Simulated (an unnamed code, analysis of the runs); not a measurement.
# Scatterers in a linear W chain, part 3 of 4

Wanted: T(E), conductance and thermopower of the chain with each of a few defects.

unnamed code; DFT PBE, plane waves, PAW; relaxation of a chain's period (the session's first sound run).

So far, channels at the energy nearest the Fermi level, one spin: step 3 (bands of the perfect wire) 6.

**5. Transmission between the leads, defect two W replaced by Ag, 3 periods apart**

This step: DFT PBE, plane waves, PAW; transmission of a junction in a chain (unnamed code).

The cell is now read as a scatterer between two semi-infinite leads, named by two sites one period apart. The scattering states in its self-consistent potential are matched to the leads' states at each energy. One point across is taken, as for a wire in vacuum.

Input file input.yaml:

```yaml
crystal:
  lattice:
    - [7.5, 0.0, 0.0]
    - [0.0, 7.5, 0.0]
    - [0.0, 0.0, 26.9045638429]
  atoms:
    - { symbol: W, position: [0.5, 0.5, -2.0e-10] }
    - { symbol: W, position: [0.5, 0.5, 0.0852289228] }
    - { symbol: W, position: [0.5, 0.5, 0.1704578453] }
    - { symbol: W, position: [0.5, 0.5, 0.2556867678] }
    - { symbol: W, position: [0.5, 0.5, 0.3299487579] }
    - { symbol: Ag, position: [0.5, 0.5, 0.4170701207] }
    - { symbol: W, position: [0.5, 0.5, 0.5045787001] }
    - { symbol: W, position: [0.5, 0.5, 0.5769728305] }
    - { symbol: Ag, position: [0.5, 0.5, 0.6647710773] }
    - { symbol: W, position: [0.5, 0.5, 0.7443132323] }
    - { symbol: W, position: [0.5, 0.5, 0.8295421547] }
    - { symbol: W, position: [0.5, 0.5, 0.9147710772] }
kpoints:
  mp_grid: { grid: [1, 1, 5] }
scf:
  occupations: { method: fermi_dirac, width: 0.05 }
hamiltonian:
  xc: pbe
output:
  transmission:
    e_range: [-2, 2]
    de: 0.035
    kmesh: [1, 1]
    reduced_basis: true
    leads: [[11, 0]]
  dos: { projected: true, e_range: [-4, 3] }
  write_potential: true
  write_density: true
  volumetric_format: npy
  elf: true
```

Launch:

```console
$ dft run input.yaml --threads 4 --pin off --max-ram 8192MiB --backend cpu --events-out ev --progress --plain --runs-dir out
```

Numbers of over 12 decimals in the logs are rounded to 6 here.

The log of the run:

```text
[...]
Crystal: 12 atoms, lattice volume = 1513.382 Å³
Basis set: ecut = 420 eV, 29593 PW (Γ)
Bands: 107, of which v1, the nominal top of the filled ones, is band 89 counted from 1 (88 counted from 0)
Symmetry: 8 space group operations
[...]
k-points: 3 of 5 (time reversal used)
[...]
SCF iter   1: F=—  HF=-118966.288999 eV  |F-HF|=—  |Δ(HF+E_count)|=         —  Δρ=1.36e-2  dr2=1.64e1  ethr=1.77e-3  ⟨swp⟩=6.0  Hψ=1200  notcnv=0
[...]
SCF iter  16: F=-118965.930317 eV  HF=-118965.930317 eV  |F-HF|=5.87e-8  |Δ(HF+E_count)|=   5.41e-9  Δρ=1.19e-6  dr2=7.53e-8  ethr=5.62e-11  ⟨swp⟩=7.7  Hψ=710  notcnv=0
SCF 1 converged in 16 iterations: F = -118965.930317 eV  dr2 = 7.53e-8
[...]
transmission: 34 of 204 steps passed
transmission: 68 of 204 steps passed
[...]
transmission: 204 of 204 steps passed
WARN: The output density's exchange-correlation potential varies sharply where the density is thin. Do not read a vacuum level from v_tot or v_xc, or from such a field of the output density. On a cell that repeats whose density bears no net charge and no dipole along the vacuum's axis use v_es (v_loc + v_h of the components); under efield.dipole_correction with no amplitude use v_es + v_field, which holds any externa [...]
SCF converged after 16 iterations
Free energy (F): -118965.930317 eV
[...]
Internal energy: -118965.612164 eV  (E = F + TS)
E sigma→0 (E₀):  -118965.771240 eV
Entropy (-TS):   -0.318153 eV (-26.513 meV/atom)
Fermi energy:    -1.173711 eV
[...]
--- Band table (eV) ---
  k-point 0: bands = [... 85 lower, -1.3480, -1.3226, -1.1362, -1.1183, -1.1183, -1.1155, -1.0426, -0.6668, ... 14 higher]
  k-point 1: bands = [... 85 lower, -1.3486, -1.3233, -1.1891, -1.1486, -1.1486, -1.1359, -1.1151, -0.7084, ... 14 higher]
  k-point 2: bands = [... 85 lower, -1.3749, -1.3495, -1.3243, -1.1963, -1.1963, -1.1355, -1.1145, -0.7084, ... 14 higher]
--- Transmission ---
  basis      : 497 plane waves across, 34 finite elements along
  points     : 1, standing for a mesh of 1 x 1
[...]
crystal 0  : W1, at the sites [11, 0], period 2.2930 Å, over 16.05 Å; its Hamiltonian steps by up to 48.2 meV: too much for a lead, lay more layers or, if its atoms are ordered, name the step of that order
[...]
filled         : 42.2 meV over the level at which it is neutral
    channels       : 6.000000e0 a spin
[...]
junction   : crystal 0 to crystal 0, 0.45 to 25.06 Å
    transmission   : 9.586685e-1 a spin
    error estimate : 7.344552e-5 a spin from the reduction of the transverse basis, at the most 6.824623e-4 at 1.885000 eV
    conductance    : 1.3185e14 S/m² at 300 K (1.3181e14 on every other energy)
    error estimate : 0.0 % from the energy spacing and 0.0 % from band edges of the leads and from resonances (wavevectors taken as independent; lower de), 0.0 % from the reduction of the transverse basis, 2.5 % from the steps of its leads' Hamiltonians or their offsets (lay more layers), 1.1 % from the distance to neutral
    resistance     : 6.3744e-3 Ω µm² beyond half of each lead's own
```

The job ended after 61 s (4 threads of Arm Neoverse V1, shared host; peak memory 2.4 GiB).

Numbers from this step:

| Item | Value |
| --- | --- |
| energy at zero smearing | -118965.7712 eV |
| transmission at the energy nearest the Fermi level, one spin | 0.9587 |
| step of the lead's Hamiltonian | 48.2 meV |
| conductance of the junction | 0.9572 G₀ |

The transmission, one spin by energy, zero at the Fermi level:

```csv
energy (eV),"transmission, one spin"
-2.00,1.15
-1.90,1.11
-1.79,1.13
-1.69,1.62
-1.58,1.18
-1.48,1.07
-1.37,1.04
-1.23,1.02
-1.12,1.02
-1.02,1.02
-0.92,1.02
-0.81,1.02
-0.70,1.02
-0.60,1.03
-0.49,1.02
-0.39,1.02
-0.28,1.01
-0.18,1.02
-0.07,0.974
-0.01,0.959
0.07,0.941
0.17,0.910
0.28,0.875
0.38,0.837
0.48,0.795
0.59,0.753
0.69,0.710
0.80,0.672
0.91,0.639
1.01,0.619
1.11,0.617
1.22,0.648
1.36,0.780
1.47,0.995
1.57,1.33
1.68,1.69
1.78,1.87
1.89,1.93
1.96,2.00
1.99,1.88
```

The open channels of the lead, one spin by energy, zero at the Fermi level:

energy (eV), open channels of the lead, one spin and a bar from the least value:
```
   -2.000       4.00 
   -1.790       4.00 
   -1.615       4.00 
   -1.405       4.00 
   -1.195       4.00 
   -0.985       4.00 
   -0.810       4.00 
   -0.600       6.00 ##############################
   -0.390       6.00 ##############################
   -0.215       6.00 ##############################
   -0.005       6.00 ##############################
    0.205       6.00 ##############################
    0.415       6.00 ##############################
    0.590       6.00 ##############################
    0.800       6.00 ##############################
    1.010       6.00 ##############################
    1.185       6.00 ##############################
    1.395       6.00 ##############################
    1.605       6.00 ##############################
    1.815       4.00
```

Projected DOS an atom over height of the atomic layer and energy from the Fermi level. Layers: W W W W Ag W W Ag W W W W (hydrogen named only where alone); broadened by a Gaussian of 0.15 eV, since few k-points sample the long cell.

Values in states/eV, 22 rows by 12 columns, each cell a mean:
```
1.50 0.42 0.88 0.89 0.03 0.51 0.49 0.04 0.91 2.50 2.41 2.13
3.96 1.27 0.97 1.52 0.08 0.62 0.54 0.10 2.19 3.84 0.98 1.81
2.81 1.23 0.82 1.25 0.14 0.57 0.53 0.14 1.82 2.60 0.91 1.48
1.49 2.30 0.44 1.18 0.11 0.21 0.22 0.13 2.60 1.33 1.64 1.97
1.37 2.29 0.37 1.30 0.06 0.19 0.15 0.13 2.91 1.09 1.62 1.85
1.61 3.86 0.30 2.22 0.11 1.68 1.48 0.31 4.76 0.55 3.30 2.05
2.51 3.33 0.61 2.48 0.15 5.11 4.88 0.35 4.86 1.41 2.84 2.26
2.57 1.57 1.56 2.16 0.15 2.15 2.17 0.16 3.18 2.82 2.10 2.39
2.08 2.94 3.57 2.95 0.21 0.25 0.34 0.14 2.08 2.63 3.54 2.92
1.50 3.06 2.15 2.14 0.19 0.34 0.19 0.34 1.70 1.35 1.73 2.07
1.21 2.36 0.52 1.41 0.28 0.52 0.30 0.50 2.40 1.56 1.36 1.84
1.36 0.89 0.46 0.73 0.38 0.74 0.79 0.32 1.04 1.32 0.62 0.80
0.84 0.47 0.40 0.46 0.46 1.91 2.09 0.24 0.45 0.86 0.65 0.58
1.99 0.77 1.10 1.02 0.62 1.83 1.80 0.40 0.85 2.35 1.86 1.60
2.54 1.41 1.85 1.53 0.83 1.98 2.03 0.47 1.07 2.32 1.41 1.50
1.38 1.14 1.52 1.34 0.95 3.25 3.73 0.34 0.92 0.82 0.46 0.85
0.69 0.28 0.82 1.08 1.38 1.67 1.69 0.30 0.80 0.89 0.88 1.03
0.68 0.16 1.24 1.20 1.12 0.76 0.88 1.43 1.09 1.88 2.74 2.18
0.82 1.12 2.00 1.16 0.52 0.46 0.63 1.41 0.68 0.78 1.25 1.20
1.15 2.11 3.03 1.47 0.24 0.21 0.13 0.17 0.10 0.17 0.37 0.66
0.34 0.89 1.00 0.47 0.17 0.07 0.04 0.21 0.27 0.53 0.46 0.18
0.21 0.94 0.79 0.36 0.26 0.07 0.05 0.40 0.54 1.02 0.81 0.12
```
Columns: height of the atomic layer (Å) from 2.29 to 26.9 (not evenly spaced); rows upwards: energy from the Fermi level (eV) from -3.98 to 1.47.

Valence density in the ca plane at fractional y = 0.500, with atoms of W and Ag within 0.2 Å of it. It is the smooth field of the valence electrons, not physical close to the nuclei.

Ten steps, logarithmic in the rise over the least value, from '0' (0 e/Å³) to '9' (18 e/Å³), each cell a mean:
```
00000000000000000000000000000000000000000000
00000000000000000000000000000000000000000000
00000000000000000000000000000000000000000000
00000000000000000000000000000000000000000000
00000000000000000000000000000000000000000000
00000000000000000000000000000000000000000000
11111111111111111121111111111111211112111111
44322344422234432344321245432234443344421234
66643567643467654567642478853356764567653368
77653676753577765677753589973467675576763479
77643577753467764677643589963367765567753479
56432456532356543456532356642245653456532246
33211223221123222233211123221122322223211123
11111111110011111111000001100001111111100001
00000000000000000000000000000000000000000000
00000000000000000000000000000000000000000000
00000000000000000000000000000000000000000000
00000000000000000000000000000000000000000000
00000000000000000000000000000000000000000000
00000000000000000000000000000000000000000000
```
Columns run along c (16.0 Å, from fractional 0.08 to 0.67 of the cell), rows up along a (7.5 Å). Atoms in or near the plane, at fractional coordinates: W at (0.09, 0.50), W at (0.17, 0.50), W at (0.26, 0.50), W at (0.33, 0.50), Ag at (0.42, 0.50), W at (0.50, 0.50), W at (0.58, 0.50), Ag at (0.66, 0.50).

Electrostatic potential energy in the ca plane at fractional y = 0.500, with atoms of W and Ag within 0.2 Å of it. With pseudopotentials it is smooth inside the atoms' cores, unlike the true potential.

Ten even steps from '0' (-65 eV) to '9' (4 eV), each cell a mean:
```
99999999999999999999999999999999999999999999
99999999999999999999999999999999999999999999
99999999999999999999999999999999999999999999
99999999999999999999999999999999999999999999
99999999999999999999999999999999999999999999
99999999999999999999999999999999999999999999
88899988899988899988899999999998889988899999
55688755678865578755688876689875568865578876
10367510257620146410268743458741025520157754
00156300037400025200047532347620003300037642
00157300047510025200157643357730014400037743
32578632468742357632478765578863247642368865
77889877789887789877789988899987788887789988
99999999999999999999999999999999999999999999
99999999999999999999999999999999999999999999
99999999999999999999999999999999999999999999
99999999999999999999999999999999999999999999
99999999999999999999999999999999999999999999
99999999999999999999999999999999999999999999
99999999999999999999999999999999999999999999
```
Columns run along c (16.0 Å, from fractional 0.08 to 0.67 of the cell; values clipped at the 3rd and 97th percentile), rows up along a (7.5 Å). Atoms in or near the plane, at fractional coordinates: W at (0.09, 0.50), W at (0.17, 0.50), W at (0.26, 0.50), W at (0.33, 0.50), Ag at (0.42, 0.50), W at (0.50, 0.50), W at (0.58, 0.50), Ag at (0.66, 0.50).

ELF in the ca plane at fractional y = 0.500, with atoms of W and Ag within 0.2 Å of it. It is the smooth field of the valence electrons, not physical close to the nuclei.

Ten even steps from '0' (0.00) to '9' (0.82), each cell a mean:
```
00000000000000000000000000000000111010000000
00000000000000001111000000000000111111000000
11111111110000112211000000000001122221100000
21222222222111234432110001110011234432111111
22344432333322346542211112221112346643211222
22356532345422357642222222222222357643222332
22346432245322346532223323333322346642223333
55445455544345545455433334433335545556533334
77744687854477764677843367743368774577863357
32753751663661474741663479963474175661573369
55753674763574674664753478853476475574773358
77644477644467754577633346533357764467743345
33345433345333346433323333333323345543323333
22356432345422357632223322233222246642223333
22345432344322356642222222222222356643222222
22233322222212245432111111111111245542111111
11111111111111123321100000000001233321100000
00000011000000011111000000000000112211000000
00000000000000000010000000000000111111000000
00000000000000000000000000000000100000000000
```
Columns run along c (16.0 Å, from fractional 0.08 to 0.67 of the cell), rows up along a (7.5 Å). Atoms in or near the plane, at fractional coordinates: W at (0.09, 0.50), W at (0.17, 0.50), W at (0.26, 0.50), W at (0.33, 0.50), Ag at (0.42, 0.50), W at (0.50, 0.50), W at (0.58, 0.50), Ag at (0.66, 0.50).

By hand: the program gives 1.3185 × 10^14 S/m² over the cell's cross-section of 56.25 Å² = 5.625 × 10^-19 m², so one cell conducts 7.417 × 10^-5 S. Divided by G0 = 2e²/h = 7.748 × 10^-5 S this is 0.957 G0, a resistance of 13.5 kΩ.

The conductance is 0.957 G₀, with 6 channels a spin open in the lead. The lead's Hamiltonian steps by 48.2 meV, which the program calls too much for a lead.

**6. Conductance and thermopower from T(E)**

This step: Landauer integrals over the computed T(E), interpolated linearly between its energies (analysis of the runs above).

Conductance and thermopower are moments of T(E) over the thermal window; sliding the window along E stands for a gate that leaves T(E) rigid.

Numbers from this step:

```yaml
conductance_at_300_k_interpolated_from_t_e: 0.9572 G₀
thermopower_at_300_k: 1.958 μV/K
lorenz_number_over_l0: 0.9997
```

T(E) held rigid; rough near sharp steps of T(E). The conductance at 300 K by shift of the leads' level:

```csv
shift of the leads' level (eV),conductance at 300 K (G₀)
-1.6,1.29
-1.4,1.04
-1.2,1.02
-1.0,1.02
-0.8,1.02
-0.6,1.02
-0.4,1.02
-0.2,1.01
0.0,0.957
0.2,0.900
0.4,0.829
0.6,0.749
0.8,0.672
1.0,0.622
1.2,0.644
1.4,0.861
1.6,1.44
```

T(E) held rigid; rough near sharp steps of T(E). The thermopower at 300 K by shift of the leads' level:

```csv
shift of the leads' level (eV),thermopower at 300 K (μV/K)
-1.6,16.5
-1.4,1.90
-1.2,0.322
-1.0,-0.0890
-0.8,-0.150
-0.6,0.0602
-0.4,0.485
-0.2,-0.0991
0.0,1.96
0.2,2.64
0.4,3.41
0.6,3.95
0.8,3.70
1.0,1.46
1.2,-5.17
1.4,-16.5
1.6,-16.9
```

The two levels move by half the bias each and T(E) is held rigid. The current from the zero-bias T(E) by bias:

```csv
bias (V),current from the zero-bias T(E) (μA)
0.000,0
0.100,7.42
0.200,14.8
0.300,22.3
0.400,29.7
0.500,37.1
0.600,44.4
0.700,51.6
0.800,58.8
0.900,65.9
1.000,72.9
1.100,79.9
1.200,86.8
1.300,93.7
1.400,100
1.500,107
1.600,114
1.700,120
1.800,127
1.900,133
2.000,139
```

By hand, Mott's formula: S = −(π²k²T/3e) d ln T/dE, and π²k²T/3e = 7.33 μV/K × eV at 300 K. The computed T is 0.974 at -0.075 eV and 0.941 at +0.065 eV, so d ln T/dE ≈ -0.250 per eV and S ≈ 1.83 μV/K, against 1.96 from the integrals.

The thermopower is 1.96 μV/K. The Lorenz ratio is 1.00, where the Wiedemann-Franz law gives 1. Moving the level by up to 0.1 eV either way gives 2.0 to 2.7 μV/K.

[end of part 3 of 4]

[Logs are printed without paths, hosts, clocks, repeated set-up lines and the standing remarks that a program may print on its own settings, such as how far it seeks lower states.]

[Hosts, paths, dates, database ids (printed as entryN), source tags and the programs' standing remarks are cut or masked in the printed files.]
